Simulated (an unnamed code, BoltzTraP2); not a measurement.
# CuAgBr2 (invented, CuAu-ordered zincblende type): band edges, effective masses and transport, part 2 of 4

Wanted: the gap, valleys, effective masses and constant-relaxation-time transport of CuAgBr2 (invented, CuAu-ordered zincblende type).

unnamed code; DFT LDA, scalar-relativistic, plane waves, PAW.

So far, gap on the ground-state mesh (eV): step 2 (a first look on a coarse mesh) 0.255; step 3 (relaxing cell and atoms, k-mesh 6×6×4) 0.325.

### 4. Relaxation

Band edges move by tens of meV for each per cent of volume, so cell and ions are relaxed before anything is read from the bands.

input.yaml reads:

```yaml
crystal:
  lattice:
    - [4.0256128508, 0.0, 0.0]
    - [0.0, 4.0256128508, 0.0]
    - [0.0, 0.0, 5.870455611]
  atoms:
    - { symbol: Cu, position: [0.0, 0.0, 0.0] }
    - { symbol: Ag, position: [0.5, 0.5, 0.5] }
    - { symbol: Br, position: [0.0, 0.5, 0.2191638972] }
    - { symbol: Br, position: [0.5, 0.0, 0.7808361028] }
kpoints:
  mp_grid: { grid: [10, 10, 6] }
hamiltonian:
  xc: lda
scf:
  occupations: { method: gaussian, width: 0.02 }
output:
  forces: true
  stress: true
  eigenvalues: true
  write_density: true
  write_potential: true
  elf: true
  volumetric_format: npy
relax:
  adjacent_minimum: "off"
  f_tol: 0.005
  max_steps: 80
  cell: { stress_tol: 0.05 }
```

The run is started by

```
> dft run input.yaml --threads 2 --pin off --max-ram 5120MiB --backend cpu --events-out ev --progress --plain --runs-dir out
```

Numbers of over 12 decimals in the logs are rounded to 6 here.

Log:

```text
[...]
Crystal: 4 atoms, lattice volume = 95.134 Å³
Basis set: ecut = 420 eV, 1859 PW (Γ)
Bands: 32, of which v1, the nominal top of the filled ones, is band 26 counted from 1 (25 counted from 0)
Symmetry: 8 space group operations
[...]
k-points: 84 of 600 (time reversal used)
[...]
SCF iter   1: F=—  HF=-19402.395479 eV  |F-HF|=—  |Δ(HF+E_count)|=         —  Δρ=1.10e-2  dr2=7.00e-2  ethr=1.77e-3  ⟨swp⟩=6.9  Hψ=12596  notcnv=0
[...]
SCF iter   8: F=-19402.377597 eV  HF=-19402.377597 eV  |F-HF|=1.37e-8  |Δ(HF+E_count)|=   4.10e-8  Δρ=3.34e-6  dr2=1.18e-8  ethr=1.92e-10  ⟨swp⟩=12.2  Hψ=21175  notcnv=0
SCF 1 converged in 8 iterations: F = -19402.377597 eV  dr2 = 1.18e-8
[...]
relax step   1: F+E_penalty+E_count = -19402.37759681 eV  Δ(F+E_penalty+E_count) = +0.000e0 eV  max|allowed force component| = 3.356e-2 eV/Å  Δτ_max = 0.0000 Å  P = +0.236 GPa  Ω = 95.134 Å³  (8 SCF iters, dr2 threshold 1.00e-7 eV, accepted)
Crystal: 4 atoms, lattice volume = 95.548 Å³
[...]
SCF iter   5: F=-19402.378789 eV  HF=-19402.378789 eV  |F-HF|=9.35e-10  |Δ(HF+E_count)|=   1.64e-7  Δρ=1.29e-5  dr2=2.20e-7  ethr=7.69e-10  ⟨swp⟩=11.0  Hψ=20987  notcnv=0
SCF 2 converged in 5 iterations: F = -19402.378789 eV  dr2 = 2.20e-7
relax step   2: F+E_penalty+E_count = -19402.37878881 eV  Δ(F+E_penalty+E_count) = -1.192e-3 eV  max|allowed force component| = 6.241e-3 eV/Å  Δτ_max = 0.0044 Å  P = -0.011 GPa  Ω = 95.548 Å³  energy of the carried Pulay correction = -1.056e-4 eV  (5 SCF iters, dr2 threshold 4.00e-7 eV, accepted)
Crystal: 4 atoms, lattice volume = 95.707 Å³
Basis set: ecut = 420 eV, 1843 PW (Γ)
[...]
SCF iter   6: F=-19402.379961 eV  HF=-19402.379961 eV  |F-HF|=2.73e-10  |Δ(HF+E_count)|=   1.84e-9  Δρ=3.47e-6  dr2=1.19e-8  ethr=1.59e-10  ⟨swp⟩=8.4  Hψ=17074  notcnv=0
SCF 3 converged in 6 iterations: F = -19402.379961 eV  dr2 = 1.19e-8
relax step   3: F+E_penalty+E_count = -19402.37996062 eV  Δ(F+E_penalty+E_count) = -1.172e-3 eV  max|allowed force component| = 9.228e-3 eV/Å  Δτ_max = 0.0007 Å  P = -0.136 GPa  Ω = 95.707 Å³  energy of the carried Pulay correction = -1.459e-4 eV  (6 SCF iters, dr2 threshold 8.28e-8 eV, accepted)
[...]
relax step   4: F+E_penalty+E_count = -19402.38070014 eV  Δ(F+E_penalty+E_count) = -7.395e-4 eV  max|allowed force component| = 3.429e-3 eV/Å  Δτ_max = 0.0028 Å  P = -0.123 GPa  Ω = 95.575 Å³  energy of the carried Pulay correction = -1.124e-4 eV  (5 SCF iters, dr2 threshold 8.95e-8 eV, accepted)
[...]
relax step   5: F+E_penalty+E_count = -19402.38082405 eV  Δ(F+E_penalty+E_count) = -1.239e-4 eV  max|allowed force component| = 4.072e-3 eV/Å  Δτ_max = 0.0003 Å  P = -0.047 GPa  Ω = 95.419 Å³  energy of the carried Pulay correction = -7.282e-5 eV  (5 SCF iters, dr2 threshold 4.04e-8 eV, accepted)
[...]
SCF iter   6: F=-19402.380887 eV  HF=-19402.380887 eV  |F-HF|=2.18e-11  |Δ(HF+E_count)|=  1.46e-10  Δρ=1.92e-7  dr2=2.22e-11  ethr=1.00e-12  ⟨swp⟩=5.3  Hψ=14790  notcnv=0
SCF 6 converged in 6 iterations: F = -19402.380887 eV  dr2 = 2.22e-11
relax step   6: F+E_penalty+E_count = -19402.38088729 eV  Δ(F+E_penalty+E_count) = -6.324e-5 eV  max|allowed force component| = 3.981e-3 eV/Å  Δτ_max = 0.0000 Å  P = -0.047 GPa  Ω = 95.419 Å³  stress off target by 4.92e-2 GPa  SCF on the basis re-selected at this cell (its energy is not comparable with the rows above)  (6 SCF iters)
basis re-selected at this cell: Δ(F+E_penalty+E_count) = -6.324e-5 eV, ΔP = -0.000 GPa vs the last step (what re-selecting the basis moved, of the pressure what is left beyond the Pulay correction that the steps carried, after the strain that the cell walked since its last selection, with what the two solves' SCF thresholds leave and, on support functions, any second-order correction that the steps lacked; it is no measure of the basis error at this ecutwfc). The dense FFT grid was sized anew with the basis: this SCF ran on 27×27×45 points, the steps before it on 27×27×40, so part of this shift can come from that change (see relax.cell in the input reference). [rest of the remark cut]
SCF converged after 6 iterations
Free energy (F): -19402.380887 eV
[...]
Internal energy: -19402.380887 eV  (E = F + TS)
E sigma→0 (E₀):  -19402.380887 eV
Fermi energy:    7.368430 eV
[...]
--- Forces (eV/Å), atoms counted from 1 ---
  atom   1  Cu     0.00000000     0.00000000    -0.00000000
  atom   2  Ag    -0.00000000     0.00000000     0.00000000
  atom   3  Br    -0.00000000     0.00000000    -0.00398111
  atom   4  Br    -0.00000000     0.00000000     0.00398111
  max |Σ_I F_I| component: 3.05e-16 eV/Å
--- Stress (GPa, compression-positive) ---
       -0.045810      -0.000000       0.000000
       -0.000000      -0.045810       0.000000
        0.000000       0.000000      -0.049206
  P = ⅓ Tr σ = -0.0469 GPa (-0.469 kbar)
--- Band table (eV; the first three rows and the last of 84) ---
  k-point 0: bands = [... 22 lower, 5.6572, 7.1286, 7.2222, 7.2222, 7.5137, 10.6264, 11.6474, 13.5679, ... 2 higher]
  k-point 1: bands = [... 22 lower, 5.6968, 6.7811, 7.1201, 7.1201, 8.0921, 10.6173, 11.6361, 13.2357, ... 2 higher]
  k-point 2: bands = [... 22 lower, 5.8031, 6.4718, 6.8965, 6.8965, 8.9991, 10.4898, 11.6365, 12.5073, ... 2 higher]
  k-point 83: bands = [... 22 lower, 5.6607, 5.6640, 6.0325, 6.0985, 11.9368, 12.1577, 12.1577, 12.7286, ... 2 higher]
--- Relaxed structure (5 steps of the walk, 5 accepted, 1 SCFs on fresh bases) ---
[...]
cell:  # Å, volume = 95.4194 Å³
    - [3.975599, 0, 0]
    - [0, 3.975599, 0.0]
    - [0, 0.0, 6.037142]
  atoms:
    - { symbol: Cu, position: [0, 0, 0] }
    - { symbol: Ag, position: [0.500000, 0.500000, 0.500000] }
    - { symbol: Br, position: [0, 0.500000, 0.219056] }
    - { symbol: Br, position: [0.500000, 0, 0.780944] }
```

It took 73 s on 2 threads of Arm Neoverse V2, shared host; peak memory 0.49 GiB.

Relaxation path:

```
step  energy less that of the first step (eV)  largest force component (eV/Å)  pressure (GPa)  volume (Å³)
   1                                   0.0000                          0.0336            0.24        95.13
   2                                  -0.0012                          0.0062           -0.01        95.55
   3                                  -0.0024                          0.0092           -0.14        95.71
   4                                  -0.0031                          0.0034           -0.12        95.57
   5                                  -0.0032                          0.0041           -0.05        95.42
  6*                                  -0.0033                          0.0040           -0.05        95.42
```

Relaxation steps marked * repeat the geometry before them on a plane-wave basis chosen anew for their cell, so energy and pressure can jump there.

Forces are held to the 8 operations that the run works with; a distortion that breaks them can't arise in this run.

```
conventional cell, symmetrised  before  after  change
                         a (Å)   4.026  3.976  -1.2 %
                         b (Å)   4.026  3.976  -1.2 %
                         c (Å)   5.870  6.037  +2.8 %
              volume (Å³/atom)   23.78  23.85  +0.3 %
```

Final coordinates:

```xyz
4
Lattice="3.9756 0.0000 0.0000 0.0000 3.9756 0.0000 0.0000 0.0000 6.0371" Properties=species:S:1:pos:R:3 pbc="T T T"
Cu    0.0000    0.0000    0.0000
Ag    1.9878    1.9878    3.0186
Br    0.0000    1.9878    1.3225
Br    1.9878    0.0000    4.7147
```

This step gave:

```
free energy                         : -19402.3809 eV
pressure                            : -0.04694 GPa
energy per atom                     : -4850.5952 eV
volume per atom                     : 23.85 Å³
gap on the ground-state mesh        : 0.2915 eV
direct gap on the ground-state mesh : 0.2915 eV
```

Electrostatic potential energy in the ac plane at fractional y = 0.000, with atoms of Cu and Br within 0.2 Å of it. With pseudopotentials it is smooth inside the atoms' cores, unlike the true potential.

Values in eV, 21 rows by 14 columns, each cell a mean:
```
-45 -43 -25  -3   6   6   4   3   4   6   5  -8 -33 -44
-37 -31 -12   2   4  -4 -15 -20 -12   0   4  -1 -19 -33
 -9  -5   3   4  -5 -33 -54 -59 -50 -23   0   4   1  -6
  6   6   7   4 -15 -53 -65 -65 -64 -41  -7   5   7   6
 10  10   8   4 -19 -57 -65 -65 -65 -46  -9   6   9  10
 11  11   9   5 -10 -46 -63 -65 -61 -34  -3   7  10  11
 12  11  10   8   2 -17 -36 -42 -32  -9   4   9  11  11
 12  12  11  10   7   3  -3  -6  -2   4   8  10  11  12
 12  12  12  11  10   9   7   7   8   9  10  11  12  12
 12  12  12  11  11  11  10  10  10  11  11  12  12  12
 12  12  12  12  11  11  11  11  11  11  12  12  12  12
 12  12  12  12  12  11  11  11  11  11  12  12  12  12
 12  12  12  12  12  12  12  11  12  12  12  12  12  12
 12  12  12  12  12  12  12  12  12  12  12  12  12  12
 11  11  12  12  12  12  12  12  12  12  12  12  11  11
 10  10  11  11  12  12  12  12  12  12  12  11  11  10
  8   8  10  11  11  12  12  12  12  12  11  10   9   8
 -4   0   6   9  11  11  12  12  12  11  10   8   4  -1
-28 -21  -5   6  10  11  11  12  11  11   9   4 -10 -23
-45 -41 -22   0   8  10  11  11  11  10   7  -6 -30 -43
-45 -45 -29  -4   7   9   9   9   9   9   5 -11 -37 -45
```
Columns run along a (4.0 Å; values clipped at the 3rd and 97th percentile), rows up along c (6.0 Å). Atoms in or near the plane, at fractional coordinates: Cu at (0.00, 0.00), Br at (0.50, 0.78).

ELF in the ac plane at fractional y = 0.000, with atoms of Cu and Br within 0.2 Å of it. It is the smooth field of the valence electrons, not physical close to the nuclei.

Ten even steps from '_' (0.01) to '@' (0.88), each cell a mean:
```
%%++::..--##%%%%%%++::..--**
==--..::**@@@@@@@@%%==..::--
......++@@@@**==##@@%%--....
....--##@@**..__::%%@@**::..
....==%%@@++____..##@@##--..
__..==%%@@##::..--%%@@##--..
__..--**%%@@%%%%%%@@%%**::__
____::++##%%@@@@@@%%**==..__
____..::==**######++==::____
________..::------::..______
__________........__________
____________________________
____________________________
____________________________
____________________________
....______________________..
........______________......
..........__________........
::::::......______......::::
##==::......::::::....::--++
@@##--....--==++==::..::==%%
```
Columns run along a (4.0 Å), rows up along c (6.0 Å). Atoms in or near the plane, at fractional coordinates: Cu at (0.00, 0.00), Br at (0.50, 0.78).

Valence density in the ac plane at fractional y = 0.000, with atoms of Cu and Br within 0.2 Å of it. It is the smooth field of the valence electrons, not physical close to the nuclei.

Values in e/Å³, 21 rows by 14 columns, each cell a mean:
```
35 17  3  1  0  0  0  0  0  0  0  1  6 22
 8  5  1  0  1  1  1  1  1  1  0  1  2  6
 1  1  0  0  1  1  1  1  1  1  1  0  0  1
 0  0  0  1  1  1  1  0  1  1  1  0  0  0
 0  0  0  0  1  1  0  0  1  1  1  0  0  0
 0  0  0  0  1  1  1  1  1  1  1  0  0  0
 0  0  0  0  0  1  1  1  1  1  0  0  0  0
 0  0  0  0  0  0  1  1  1  0  0  0  0  0
 0  0  0  0  0  0  0  0  0  0  0  0  0  0
 0  0  0  0  0  0  0  0  0  0  0  0  0  0
 0  0  0  0  0  0  0  0  0  0  0  0  0  0
 0  0  0  0  0  0  0  0  0  0  0  0  0  0
 0  0  0  0  0  0  0  0  0  0  0  0  0  0
 0  0  0  0  0  0  0  0  0  0  0  0  0  0
 0  0  0  0  0  0  0  0  0  0  0  0  0  0
 0  0  0  0  0  0  0  0  0  0  0  0  0  0
 0  0  0  0  0  0  0  0  0  0  0  0  0  0
 1  0  0  0  0  0  0  0  0  0  0  0  0  1
 4  2  1  0  0  0  0  0  0  0  0  0  1  3
26 13  3  0  0  0  0  0  0  0  0  1  5 16
57 26  4  1  0  0  0  0  0  0  0  1  8 35
```
Columns run along a (4.0 Å), rows up along c (6.0 Å). Atoms in or near the plane, at fractional coordinates: Cu at (0.00, 0.00), Br at (0.50, 0.78).

### 5. Tighter thresholds

The runs that follow take small differences, which need a base closer to rest than an ordinary relaxation gives.

input.yaml reads:

```yaml
crystal:
  lattice:
    - [3.9755991031, 0.0, 0.0]
    - [0.0, 3.9755991031, 0.0]
    - [0.0, 0.0, 6.0371421327]
  atoms:
    - { symbol: Cu, position: [0.0, 0.0, 0.0] }
    - { symbol: Ag, position: [0.5, 0.5, 0.5] }
    - { symbol: Br, position: [0.0, 0.5, 0.2190564551] }
    - { symbol: Br, position: [0.5, 0.0, 0.7809435449] }
kpoints:
  mp_grid: { grid: [10, 10, 6] }
hamiltonian:
  xc: lda
scf:
  occupations: { method: fixed }
output:
  forces: true
  stress: true
  eigenvalues: true
relax:
  adjacent_minimum: "off"
  f_tol: 0.001
  max_steps: 60
  cell: { stress_tol: 0.01 }
```

Log:

```text
[...]
Crystal: 4 atoms, lattice volume = 95.419 Å³
Basis set: ecut = 420 eV, 1861 PW (Γ)
Bands: 32, of which v1, the nominal top of the filled ones, is band 26 counted from 1 (25 counted from 0)
Symmetry: 8 space group operations
[...]
k-points: 84 of 600 (time reversal used)
[...]
--- Relaxed structure (3 steps of the walk, 3 accepted, 1 SCFs on fresh bases) ---
[...]
cell:  # Å, volume = 95.3375 Å³
    - [3.974526, 0.0, 0]
    - [0.0, 3.974526, 0.0]
    - [0, 0.0, 6.035223]
  atoms:
    - { symbol: Cu, position: [0, 0.0, 0] }
    - { symbol: Ag, position: [0.5, 0.5, 0.5] }
    - { symbol: Br, position: [0, 0.5, 0.218980] }
    - { symbol: Br, position: [0.5, 0.0, 0.781020] }
[key lines of the parts left out:]
SCF converged after 7 iterations
Free energy (F): -19402.380902 eV
Fermi energy:    7.234416 eV
P = ⅓ Tr σ = -0.0002 GPa (-0.002 kbar)
```

Wall time 50 s (2 threads); peak memory 0.48 GiB.

Little changed from the start: no atom moved by 0.005 Å and no cell edge by 0.1 %.

This step gave:

```
pressure                            : -1.72e-4 GPa
volume per atom                     : 23.83 Å³
gap on the ground-state mesh        : 0.2921 eV
direct gap on the ground-state mesh : 0.2921 eV
```

### 6. Band mesh and path

Transport needs the bands over the whole zone. They are solved at fixed density on 14×14×10 points, with empty bands.

input.yaml reads:

```yaml
crystal:
  lattice:
    - [3.9745258249, 0.0, 0.0]
    - [0.0, 3.9745258249, 0.0]
    - [0.0, 0.0, 6.0352231498]
  atoms:
    - { symbol: Cu, position: [0.0, 0.0, 0.0] }
    - { symbol: Ag, position: [0.5, 0.5, 0.5] }
    - { symbol: Br, position: [0.0, 0.5, 0.2189799588] }
    - { symbol: Br, position: [0.5, 0.0, 0.7810200412] }
kpoints:
  mp_grid: { grid: [10, 10, 6] }
  band_path:
    path:
      - [[0.0, 0.0, 0.0], [0.0, 0.5, 0.0], [0.5, 0.5, 0.0], [0.0, 0.0, 0.0], [0.0, 0.0, 0.5], [0.0, 0.5, 0.5], [0.5, 0.5, 0.5], [0.0, 0.0, 0.5]]
      - [[0.0, 0.5, 0.0], [0.0, 0.5, 0.5]]
      - [[0.5, 0.5, 0.0], [0.5, 0.5, 0.5]]
    npoints: 8
hamiltonian:
  xc: lda
scf:
  occupations: { method: gaussian, width: 0.01 }
  n_extra_bands: 10
output:
  eigenvalues: true
  boltztrap: { nscf_kmesh: [14, 14, 10] }
checkpoint:
  read: start.run
  write: ck
  compress: false
  write_wavefunctions: false
  write_every: 100000
```

Log:

```text
[...]
Crystal: 4 atoms, lattice volume = 95.338 Å³
Basis set: ecut = 420 eV, 1853 PW (Γ)
Bands: 36, of which v1, the nominal top of the filled ones, is band 26 counted from 1 (25 counted from 0)
Symmetry: 8 space group operations
[...]
k-points: 84 of 600 (time reversal used)
[...]
SCF iter   2: F=-19402.380902 eV  HF=-19402.380902 eV  |F-HF|=8.66e-10  |Δ(HF+E_count)|=   2.85e-8  Δρ=1.12e-6  dr2=6.46e-10  ethr=1.00e-12  ⟨swp⟩=6.6  Hψ=12788  notcnv=0
SCF 1 converged in 2 iterations: F = -19402.380902 eV  dr2 = 6.46e-10
[...]
NSCF: frozen V_eff on 75 k-points
[...]
SCF converged after 2 iterations
Free energy (F): -19402.380902 eV
[...]
Internal energy: -19402.380902 eV  (E = F + TS)
E sigma→0 (E₀):  -19402.380902 eV
Fermi energy:    7.380601 eV
[...]
--- Band table (eV; the first three rows and the last of 84) ---
  k-point 0: bands = [... 22 lower, 5.6658, 7.1408, 7.2344, 7.2344, 7.5265, 10.6381, 11.6601, 13.5801, ... 6 higher]
  k-point 1: bands = [... 22 lower, 5.7056, 6.7928, 7.1321, 7.1321, 8.1054, 10.6292, 11.6489, 13.2478, ... 6 higher]
  k-point 2: bands = [... 22 lower, 5.8124, 6.4828, 6.9080, 6.9080, 9.0130, 10.5028, 11.6487, 12.5187, ... 6 higher]
  k-point 83: bands = [... 22 lower, 5.6688, 5.6720, 6.0419, 6.1080, 11.9512, 12.1703, 12.1703, 12.7467, ... 6 higher]
```

Elapsed: 42 s, on 2 threads; peak memory 0.58 GiB.

The electronic bands at the labelled points (eV, zero at the Fermi level of the run; v1 is the highest filled band, c1 the lowest empty one):

```
    point     v4     v3     v2     v1    c1    c2    c3    c4
        Γ  -1.72  -0.24  -0.15  -0.15  0.15  3.26  4.28  6.20
  halfway  -1.44  -1.05  -0.66  -0.30  1.72  3.86  5.00  5.61
        X  -1.46  -1.16  -0.95  -0.67  3.49  3.70  4.92  5.39
  halfway  -1.52  -1.37  -1.33  -1.11  3.45  3.60  4.58  4.81
        M  -1.65  -1.65  -1.55  -1.39  2.99  2.99  3.50  4.42
  halfway  -1.39  -1.08  -1.04  -0.89  2.56  4.46  4.94  5.27
        Γ  -1.72  -0.24  -0.15  -0.15  0.15  3.26  4.28  6.20
  halfway  -1.63  -0.76  -0.36  -0.36  1.16  3.22  4.26  5.52
        Z  -1.49  -1.03  -0.60  -0.60  2.42  2.69  4.48  4.54
  halfway  -1.34  -0.92  -0.79  -0.62  2.42  3.11  5.38  5.61
        R  -1.19  -1.04  -0.70  -0.62  2.21  2.38  5.82  6.69
  halfway  -1.60  -1.30  -1.20  -0.96  3.35  3.81  5.24  5.37
        A  -1.71  -1.71  -1.34  -1.27  4.57  4.79  4.79  5.37
  halfway  -1.51  -1.31  -0.82  -0.78  3.01  4.17  5.24  5.86
        Z  -1.49  -1.03  -0.60  -0.60  2.42  2.69  4.48  4.54
jump to X  -1.46  -1.16  -0.95  -0.67  3.49  3.70  4.92  5.39
  halfway  -1.35  -0.99  -0.91  -0.69  2.77  2.95  5.40  6.07
        R  -1.19  -1.04  -0.70  -0.62  2.21  2.38  5.82  6.69
jump to M  -1.65  -1.65  -1.55  -1.39  2.99  2.99  3.50  4.42
  halfway  -1.69  -1.69  -1.39  -1.36  3.62  3.62  3.95  4.79
        A  -1.71  -1.71  -1.34  -1.27  4.57  4.79  4.79  5.37
```

The path shows a direct gap of 0.29 eV (valence top at Γ, conduction bottom at Γ).

(Part 2 of 4 ends here.)

[Launcher and loader lines and one remark on files are left out of these logs.]

[Logs are printed without paths, hosts, clocks, repeated set-up lines and the standing remarks that a program may print on its own settings, such as how far it seeks lower states.]

[Hosts, paths, dates, database ids (printed as entryN), source tags and the programs' standing remarks are cut or masked in the printed files.]
